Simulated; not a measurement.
# Na on Al(111): change of the work function, part 3 of 4

Aim: the work function of Al(111) at several coverages of Na (hcp site), and the dipole that each adsorbate carries.

Plane-wave DFT, PBE, built-in PAW (the session's first sound run).

So far, work function, upper face (eV): step 2 (the clean slab) 4.02; step 3 (37 atoms, coverage 0.111 ML, cell 3x3) 2.47.

## 4. The covered slab, k-mesh 6×6×1, coverage 0.25 ML

System of this step: Na/Al(111). The cell holds 17 atoms: 16 Al and 1 Na. Cell: a = 5.728 Å, b = 5.728 Å, c = 27.477 Å, α = 90.0°, β = 90.0°, γ = 60.0°. Vacuum lies along c.

Another coverage, to see how the dipoles act on each other as their distance changes.

input.yaml reads:

```yaml
crystal:
  lattice:
    - [5.7275649276, 0.0, 0.0]
    - [2.8637824638, 4.9602167292, 0.0]
    - [0.0, 0.0, 27.4769233179]
  atoms:
    - { symbol: Al, position: [0.0, 0.0, 0.3275475895] }
    - { symbol: Al, position: [0.1666666667, 0.1666666667, 0.4126469495] }
    - { symbol: Al, position: [0.3333333333, 0.3333333333, 0.4958327955] }
    - { symbol: Al, position: [0.0, 0.0, 0.5807605182] }
    - { symbol: Al, position: [0.0, 0.5, 0.3275475895] }
    - { symbol: Al, position: [0.1666666667, 0.6666666667, 0.4126469495] }
    - { symbol: Al, position: [0.3333333333, 0.8333333333, 0.4958327955] }
    - { symbol: Al, position: [0.0, 0.5, 0.5807605182] }
    - { symbol: Al, position: [0.5, 0.0, 0.3275475895] }
    - { symbol: Al, position: [0.6666666667, 0.1666666667, 0.4126469495] }
    - { symbol: Al, position: [0.8333333333, 0.3333333333, 0.4958327955] }
    - { symbol: Al, position: [0.5, 0.0, 0.5807605182] }
    - { symbol: Al, position: [0.5, 0.5, 0.3275475895] }
    - { symbol: Al, position: [0.6666666667, 0.6666666667, 0.4126469495] }
    - { symbol: Al, position: [0.8333333333, 0.8333333333, 0.4958327955] }
    - { symbol: Al, position: [0.5, 0.5, 0.5807605182] }
    - { symbol: Na, position: [0.3333333333, 0.3333333333, 0.6724524105] }
kpoints:
  mp_grid: { grid: [6, 6, 1] }
hamiltonian:
  xc: pbe
scf:
  occupations: { method: fermi_dirac, width: 0.1 }
  convergence: { dr2_threshold: 1.0e-08 }
efield:
  axis: 3
  dipole_correction: true
  ramp_position: 0.97
  ramp_width: 0.06
relax:
  f_tol: 0.02
  max_steps: 60
  constraints: [{ sites: [0, 1, 4, 5, 8, 9, 12, 13] }]
output:
  bader: true
  dos: { projected: true, e_range: [-8, 4] }
  write_potential: true
  write_density: true
  volumetric_format: npy
  elf: true
```

Launch:

```
$ dft run input.yaml --threads 2 --pin off --max-ram 3072MiB --backend cpu --events-out ev --progress --plain --runs-dir out
```

Numbers of over 12 decimals in the logs are rounded to 6 here.

What it wrote:

```text
[...]
Crystal: 17 atoms, lattice volume = 780.618 Å³
Basis set: ecut = 420 eV, 15403 PW (Γ), exchange–correlation on 80×80×384 points (8 copies of the dense FFT grid, shifted against one another)
Bands: 46, of which v1, the nominal top of the filled ones, is band 29 counted from 1 (28 counted from 0)
Symmetry: 6 space group operations
[...]
k-points: 7 of 36 (time reversal used)
[...]
SCF iter   1: F=—  HF=-10083.819392 eV  |F-HF|=—  |Δ(HF+E_count)|=         —  Δρ=2.57e-3  dr2=2.74e0  ethr=1.77e-3  p=0.451 e·Å  D=1.05e-1 V/Å  ΔV_dip=-2.87 eV  dr2_dipole=1.90e0  V_vac-E_F(+/−)=1.16/4.03 eV  ⟨swp⟩=24.4  Hψ=2920  notcnv=0
[...]
SCF iter  10: F=-10083.671078 eV  HF=-10083.671078 eV  |F-HF|=2.12e-9  |Δ(HF+E_count)|=   4.23e-9  Δρ=1.97e-7  dr2=2.97e-9  ethr=1.75e-11  p=0.316 e·Å  D=7.33e-2 V/Å  ΔV_dip=-2.01 eV  dr2_dipole=1.17e-9  V_vac-E_F(+/−)=2.02/4.03 eV  ⟨swp⟩=16.9  Hψ=2189  notcnv=0
SCF 1 converged in 10 iterations: F = -10083.671078 eV  dr2 = 2.97e-9
[...]
relax step   1: F+E_penalty+E_count = -10083.67107769 eV  Δ(F+E_penalty+E_count) = +0.000e0 eV  max|allowed force component| = 2.574e-1 eV/Å  Δτ_max = 0.0000 Å  (10 SCF iters, accepted)
[...]
SCF iter   7: F=-10083.690545 eV  HF=-10083.690545 eV  |F-HF|=3.40e-9  |Δ(HF+E_count)|=   4.06e-8  Δρ=4.04e-7  dr2=3.04e-9  ethr=1.75e-11  p=0.316 e·Å  D=7.33e-2 V/Å  ΔV_dip=-2.01 eV  dr2_dipole=7.87e-11  V_vac-E_F(+/−)=2.02/4.03 eV  ⟨swp⟩=15.6  Hψ=2254  notcnv=0
SCF 2 converged in 7 iterations: F = -10083.690545 eV  dr2 = 3.04e-9
relax step   2: F+E_penalty+E_count = -10083.69054468 eV  Δ(F+E_penalty+E_count) = -1.947e-2 eV  max|allowed force component| = 1.332e-1 eV/Å  Δτ_max = 0.0628 Å  (7 SCF iters, accepted)
SCF iter   1: F=—  HF=-10083.695523 eV  |F-HF|=—  |Δ(HF+E_count)|=         —  Δρ=2.41e-4  dr2=2.78e-3  ethr=7.00e-5  p=0.316 e·Å  D=7.33e-2 V/Å  ΔV_dip=-2.01 eV  dr2_dipole=2.22e-4  V_vac-E_F(+/−)=2.02/4.03 eV  ⟨swp⟩=3.1  Hψ=757  notcnv=0  defer=5
[...]
SCF iter   7: F=-10083.695270 eV  HF=-10083.695270 eV  |F-HF|=6.17e-10  |Δ(HF+E_count)|=   3.25e-8  Δρ=2.33e-7  dr2=2.28e-9  ethr=1.75e-11  p=0.315 e·Å  D=7.29e-2 V/Å  ΔV_dip=-2.00 eV  dr2_dipole=4.84e-10  V_vac-E_F(+/−)=2.03/4.03 eV  ⟨swp⟩=14.6  Hψ=2198  notcnv=0
SCF 3 converged in 7 iterations: F = -10083.695270 eV  dr2 = 2.28e-9
relax step   3: F+E_penalty+E_count = -10083.69526996 eV  Δ(F+E_penalty+E_count) = -4.725e-3 eV  max|allowed force component| = 2.784e-2 eV/Å  Δτ_max = 0.0450 Å  (7 SCF iters, accepted)
SCF iter   1: F=—  HF=-10083.695546 eV  |F-HF|=—  |Δ(HF+E_count)|=         —  Δρ=8.58e-5  dr2=2.06e-4  ethr=5.71e-6  p=0.315 e·Å  D=7.29e-2 V/Å  ΔV_dip=-2.00 eV  dr2_dipole=1.64e-6  V_vac-E_F(+/−)=2.03/4.03 eV  ⟨swp⟩=2.1  Hψ=712  notcnv=0  defer=5
[...]
SCF iter   6: F=-10083.695483 eV  HF=-10083.695483 eV  |F-HF|=1.49e-9  |Δ(HF+E_count)|=   1.30e-8  Δρ=2.81e-7  dr2=3.04e-9  ethr=1.75e-11  p=0.314 e·Å  D=7.28e-2 V/Å  ΔV_dip=-2.00 eV  dr2_dipole=8.74e-12  V_vac-E_F(+/−)=2.03/4.03 eV  ⟨swp⟩=11.4  Hψ=2037  notcnv=0
SCF 4 converged in 6 iterations: F = -10083.695483 eV  dr2 = 3.04e-9
relax step   4: F+E_penalty+E_count = -10083.69548284 eV  Δ(F+E_penalty+E_count) = -2.129e-4 eV  max|allowed force component| = 5.320e-3 eV/Å  Δτ_max = 0.0171 Å  (6 SCF iters, accepted)
[...]
SCF converged after 6 iterations
Free energy (F): -10083.695483 eV
[...]
Internal energy: -10083.448038 eV  (E = F + TS)
E sigma→0 (E₀):  -10083.571761 eV
Entropy (-TS):   -0.247444 eV (-14.556 meV/atom)
Fermi energy:    0.946432 eV
Dipole field:    D = 0.072770 V/Å  (p = 0.313928 e·Å, saw-weighted, corrected)
Work function:   Φ+ = 2.0312 eV   Φ− = 4.0308 eV
[...]
--- Forces (eV/Å), atoms counted from 1 ---
  atom   1  Al    -0.00000000    -0.00000000     0.00584927
  atom   2  Al     0.01186243     0.00684878    -0.00653823
  atom   3  Al     0.00000000     0.00000000     0.00130714
  atom   4  Al     0.00000000     0.00000000     0.00532002
  atom   5  Al    -0.00796810     0.00460039     0.00146187
  atom   6  Al     0.00000000    -0.01369756    -0.00653823
  atom   7  Al    -0.00319696     0.00184577    -0.00516789
  atom   8  Al    -0.00235912     0.00136204     0.00291765
  atom   9  Al     0.00000000    -0.00920077     0.00146187
  atom  10  Al    -0.01186243     0.00684878    -0.00653823
  atom  11  Al     0.00000000    -0.00369154    -0.00516789
  atom  12  Al     0.00000000    -0.00272408     0.00291765
  atom  13  Al     0.00796810     0.00460039     0.00146187
  atom  14  Al    -0.00000000    -0.00000000     0.01305971
  atom  15  Al     0.00319696     0.00184577    -0.00516789
  atom  16  Al     0.00235912     0.00136204     0.00291765
  atom  17  Na     0.00000000    -0.00000000    -0.00356490
  max |Σ_I F_I| component: 8.53e-6 eV/Å
--- Band table (eV; the first three rows and the last of 7) ---
  k-point 0: bands = [... 25 lower, -1.0470, -1.0470, -0.0299, 0.7679, 0.7679, 0.8006, 1.0159, 1.0159, ... 13 higher]
  k-point 1: bands = [... 25 lower, -0.2704, -0.2558, 0.1125, 0.1988, 0.2172, 0.7456, 1.3697, 1.4032, ... 13 higher]
  k-point 2: bands = [... 25 lower, -0.0691, 0.5266, 0.6120, 1.1725, 1.1732, 1.5285, 1.7650, 1.7931, ... 13 higher]
  k-point 6: bands = [... 25 lower, 0.2728, 0.3107, 1.2520, 1.6406, 1.8444, 1.9019, 2.6897, 2.7155, ... 13 higher]
--- Relaxed structure (4 steps of the walk, 4 accepted, 0 SCFs on fresh bases) ---
  F+E_penalty+E_count = -10083.69548284 eV   max|allowed force component| = 5.320e-3 eV/Å
  atoms:
[...]
- { symbol: Al, position: [0.166667, 0.166667, 0.4126469495] }
    - { symbol: Al, position: [0.333333, 0.333333, 0.496204] }
    - { symbol: Al, position: [1.3061447348317429e-17, 1.3061447348317426e-17, 0.583864] }
    - { symbol: Al, position: [5.551115123125783e-17, 0.5, 0.3275475895] }
    - { symbol: Al, position: [0.166667, 0.666667, 0.4126469495] }
    - { symbol: Al, position: [0.331449, 0.834275, 0.496116] }
    - { symbol: Al, position: [-0.00335738, 0.501679, 0.580263] }
    - { symbol: Al, position: [0.500000, 1.3061447348317426e-17, 0.3275475895] }
    - { symbol: Al, position: [0.666667, 0.166667, 0.4126469495] }
    - { symbol: Al, position: [0.834275, 0.331449, 0.496116] }
    - { symbol: Al, position: [0.501679, -0.00335738, 0.580263] }
    - { symbol: Al, position: [0.500000, 0.5, 0.3275475895] }
    - { symbol: Al, position: [0.666667, 0.666667, 0.4126469495] }
    - { symbol: Al, position: [0.834275, 0.834275, 0.496116] }
    - { symbol: Al, position: [0.501679, 0.501679, 0.580263] }
    - { symbol: Na, position: [0.333333, 0.333333, 0.675755] }
--- Bader charges: 17 sites ---
  site symbol  charge [e]  shift [e]
     0     Al      0.0212     0.0000
     1     Al     -0.0233     0.0000
     2     Al     -0.0137     0.0000
     3     Al     -0.0578     0.0000
     4     Al      0.0226     0.0000
     5     Al     -0.0232     0.0000
     6     Al     -0.0141     0.0000
     7     Al     -0.1677     0.0000
     8     Al      0.0226     0.0000
     9     Al     -0.0233     0.0000
    10     Al     -0.0141     0.0000
    11     Al     -0.1678     0.0000
    12     Al      0.0226     0.0000
    13     Al     -0.0293     0.0000
    14     Al     -0.0141     0.0000
    15     Al     -0.1678     0.0000
    16     Na      0.6270     0.0000
  estimated error of the sums over rays = 3.9e-4 e
```

Run time: 2.9 min. Hardware: 2 threads of Arm Neoverse N1, shared host; peak memory 0.9 GiB; 5.5 min of CPU time.

Step by step:

```
step  energy less that of the first step (eV)  largest force component (eV/Å)
   1                                   0.0000                          0.2574
   2                                  -0.0195                          0.1332
   3                                  -0.0242                          0.0278
   4                                  -0.0244                          0.0053
```

Forces are held to the 6 operations that the run works with; a distortion that breaks them can't arise in this run.

The atoms that moved most (Å):

```
atom      dx      dy      dz  length
Na17   0.000   0.000   0.091   0.091
 Al4   0.000   0.000   0.085   0.085
Al16   0.014   0.008  -0.014   0.022
 Al8  -0.014   0.008  -0.014   0.022
Al12   0.000  -0.017  -0.014   0.022
 Al7  -0.008   0.005   0.008   0.012
Al11   0.000  -0.009   0.008   0.012
Al15   0.008   0.005   0.008   0.012
```

Numbers from this step:

* energy at zero smearing: -10083.5718 eV
* work function, upper face: 2.031 eV
* work function, lower face: 4.031 eV
* dipole along the normal: 0.3139 e·Å
* step between the vacuum levels: -2.000 eV

Running mean over 2.338 Å of the planar mean; the ramp of the sawtooth is left out. Table of electron's electrostatic potential energy less the Fermi level by z:

z (Å), electron's electrostatic potential energy less the Fermi level (eV) and a bar from the least value:
```
      3.5       4.03 ##############################
      4.0       4.03 ##############################
      4.5       4.03 ##############################
      5.0       4.02 ##############################
      5.5       4.00 ##############################
      6.0       3.94 ##############################
      6.5       3.70 #############################
      7.0       2.94 ##########################
      7.5       1.01 ####################
      8.0      -1.35 ############
      8.5      -3.46 ####
      9.0      -4.39 #
      9.5      -4.55 #
     10.0      -4.57 #
     10.5      -4.59 #
     11.0      -4.60 #
     11.5      -4.63 
     12.0      -4.74 
     12.5      -4.76 
     13.0      -4.73 
     13.5      -4.63 
     14.0      -4.60 #
     14.5      -4.60 #
     15.0      -4.58 #
     15.5      -4.55 #
     16.0      -4.38 #
     16.5      -3.49 ####
     17.0      -1.77 ##########
     17.5      -0.37 ###############
     18.0       0.56 ##################
     18.5       0.70 ###################
     19.0       0.59 ##################
     19.5       0.78 ###################
     20.0       1.39 #####################
     20.5       1.75 ######################
     21.0       1.89 #######################
     21.5       1.96 #######################
     22.0       2.00 #######################
     22.5       2.02 #######################
     23.0       2.02 #######################
     23.5       2.03 #######################
     24.0       2.03 #######################
```

The density of states has structure finer than the step of the table below, so its rows give means over 0.5 eV, whole bins alone (the curve runs from -8 to 1.98 eV). Peaks (eV: height): -4.69: 18.3, -3.82: 14.1, -3.73: 13.0, -2.89: 14.8, 0.60: 12.5, 0.99: 15.4, 1.35: 14.5.

The density of states by energy, zero at the Fermi level; means over each step:

energy (eV), density of states (states/eV a cell) and a bar from the least value:
```
     -7.5        4.5 ########
     -7.0        2.9 
     -6.5        4.7 #########
     -6.0        4.3 #######
     -5.5        3.5 ###
     -5.0        6.3 #################
     -4.5        4.6 ########
     -4.0        4.9 ##########
     -3.5        6.1 ################
     -3.0        6.2 #################
     -2.5        7.3 ######################
     -2.0        4.8 ##########
     -1.5        6.5 ##################
     -1.0        6.4 ##################
     -0.5        8.5 #############################
      0.0        7.5 ########################
      0.5        8.8 ##############################
      1.0        8.2 ###########################
      1.5        8.0 ##########################
```

Projected DOS per atom over height of the atomic layer and energy from the Fermi level. Layers: Al4 Al4 Al4 Al4 Na from below.

Ten even steps from '_' (0.01 states/eV) to '@' (0.91 states/eV), each cell a mean:
```
==----==..
========%%
++====**@@
++====++%%
++----++==
**====**--
========..
==----==__
--::::==__
++====++__
========__
----::--__
++====++__
..::::::__
--======__
==----==__
::::::::__
::::--::__
--------__
........__
::::::::__
::----::__
```
Columns: height of the atomic layer (Å) from 9 to 18.6 (not evenly spaced); rows upwards: energy from the Fermi level (eV) from -7.96 to 1.95.

ELF in the ca plane at fractional y = 0.331, with atoms of Al and Na within 0.2 Å of it. It is the smooth field of the valence electrons, not physical close to the nuclei.

Values, 8 rows by 16 columns, each cell a mean:
```
0.46 0.40 0.58 0.57 0.20 0.53 0.58 0.56 0.26 0.14 0.14 0.09 0.03 0.01 0.00 0.00
0.41 0.34 0.56 0.55 0.12 0.49 0.56 0.51 0.22 0.11 0.12 0.07 0.02 0.00 0.00 0.00
0.54 0.54 0.55 0.55 0.50 0.54 0.58 0.65 0.37 0.16 0.19 0.16 0.05 0.01 0.00 0.00
0.56 0.59 0.51 0.52 0.57 0.51 0.54 0.68 0.31 0.06 0.08 0.29 0.13 0.02 0.00 0.00
0.46 0.40 0.58 0.57 0.20 0.53 0.56 0.55 0.21 0.49 0.12 0.29 0.23 0.04 0.00 0.00
0.41 0.34 0.56 0.55 0.12 0.49 0.54 0.49 0.23 0.49 0.17 0.28 0.25 0.04 0.00 0.00
0.54 0.54 0.55 0.55 0.50 0.54 0.57 0.65 0.23 0.19 0.06 0.30 0.18 0.03 0.00 0.00
0.56 0.60 0.51 0.51 0.58 0.51 0.54 0.68 0.40 0.12 0.17 0.22 0.07 0.01 0.00 0.00
```
Columns run along c (16.0 Å, from fractional 0.34 to 0.92 of the cell), rows up along a (5.7 Å). Atoms in or near the plane, at fractional coordinates: Al at (0.50, 0.33), Al at (0.50, 0.83), Na at (0.68, 0.33).

Valence density in the ca plane at fractional y = 0.331, with atoms of Al and Na within 0.2 Å of it. It is the smooth field of the valence electrons, not physical close to the nuclei.

Values in units of 1e0 e/Å³, 8 rows by 16 columns, each cell a mean:
```
0.2 0.2 0.2 0.2 0.1 0.2 0.2 0.1 0.0 0.0 0.0 0.0 0.0 0.0 0.0 0.0
0.2 0.1 0.2 0.2 0.1 0.2 0.2 0.1 0.0 0.0 0.0 0.0 0.0 0.0 0.0 0.0
0.2 0.2 0.2 0.2 0.2 0.2 0.2 0.2 0.0 0.0 0.0 0.0 0.0 0.0 0.0 0.0
0.2 0.2 0.2 0.2 0.2 0.2 0.2 0.2 0.1 0.1 0.0 0.0 0.0 0.0 0.0 0.0
0.2 0.2 0.2 0.2 0.1 0.2 0.2 0.1 0.4 4.3 0.1 0.0 0.0 0.0 0.0 0.0
0.2 0.1 0.2 0.2 0.1 0.2 0.2 0.1 0.7 8.9 0.2 0.0 0.0 0.0 0.0 0.0
0.2 0.2 0.2 0.2 0.2 0.2 0.2 0.2 0.1 0.3 0.0 0.0 0.0 0.0 0.0 0.0
0.2 0.2 0.2 0.2 0.2 0.2 0.2 0.2 0.1 0.0 0.0 0.0 0.0 0.0 0.0 0.0
```
Columns run along c (16.0 Å, from fractional 0.34 to 0.92 of the cell), rows up along a (5.7 Å). Atoms in or near the plane, at fractional coordinates: Al at (0.50, 0.33), Al at (0.50, 0.83), Na at (0.68, 0.33).

Electrostatic potential energy in the ca plane at fractional y = 0.331, with atoms of Al and Na within 0.2 Å of it. With pseudopotentials it is smooth inside the atoms' cores, unlike the true potential.

Ten even steps from '0' (-17 eV) to '9' (4 eV), each cell a mean:
```
67887667874000478766899999999999999999999999
88998888861241168888999999999999999999999999
89999888851352168888999999999999999999999999
78998777862010278877899999999999999999999999
56886445776323687655789999999999999999999999
25775214788777887423689999999999999999999999
25775214788777887423689988888999999999999999
56887546776323688655788864467899999999999999
78998778862020278878898720026889999999999999
89999888851362168888998500005789999999999999
88998888861141168888998610016789999999999999
67887667874101478767888752257889999999999999
36776324787656787534689887778899999999999999
25775213688878887422589998889999999999999999
36776325787656787534689999999999999999999999
```
Columns run along c (16.0 Å, from fractional 0.34 to 0.92 of the cell; values clipped at the 3rd and 97th percentile), rows up along a (5.7 Å). Atoms in or near the plane, at fractional coordinates: Al at (0.50, 0.33), Al at (0.50, 0.83), Na at (0.68, 0.33).

The relaxation took 4 steps and lowered the energy by 0.024 eV; the largest force on the free atoms ends at 0.0053 eV/Å.

By hand: a sheet of dipoles makes a step −p/(ε₀A) in the electron's potential. With e/ε₀ = 180.95 V·Å, p = 0.3139 e·Å and A = 28.41 Å², that is −180.95 × (0.3139) / 28.41 = -1.999 eV, and the two vacuum levels of the run differ by -2.000 eV.

The covered face has 2.03 eV, -1.99 eV against the clean one; the bare back face has moved by +0.01 eV, a measure of how thin the slab is.

## 5. Work function against coverage

This step: plane-wave DFT, PBE, built-in PAW; work function against coverage.

The runs are now put side by side.

Numbers from this step:

| Item | Value |
| --- | --- |
| work function of the clean face | 4.021 eV |
| largest change of the work function | -1.989 eV |

Table of work function of the covered face by coverage:

```
coverage (adsorbates/nm²)  work function of the covered face (eV)
                     0.00                                    4.02
                     1.56                                    2.47
                     3.52                                    2.03
```

The dipole per adsorbate comes from the change of the cell's dipole. Coverage, by row:

```
coverage (1/nm²)  coverage (ML)  work function (eV)  change (eV)  dipole per adsorbate, positive end outwards (debye)  mean height of the added atoms over the highest substrate atom (Å)
           1.564         0.1111               2.472       -1.548                                                2.715                                                               2.589
            3.52           0.25               2.031       -1.989                                                1.509                                                               2.525
```

(Continued in part 4 of 4.)

[Logs are printed without paths, hosts, clocks, repeated set-up lines and the standing remarks that a program may print on its own settings, such as how far it seeks lower states.]

[Hosts, paths, dates, database ids (printed as entryN), source tags and the programs' standing remarks are cut or masked in the printed files.]

[Maps of the electrostatic potential energy from the program leave out the sawtooth potential of an applied field or a dipole correction, so their vacuum need not be flat; planar profiles and work functions include it.]

[The density of states shown here was stored with 400 of the rows of the run's finer table, so its peaks can read low, often by over a quarter, or be missed, and its means over a window can be off by a tenth or more.]
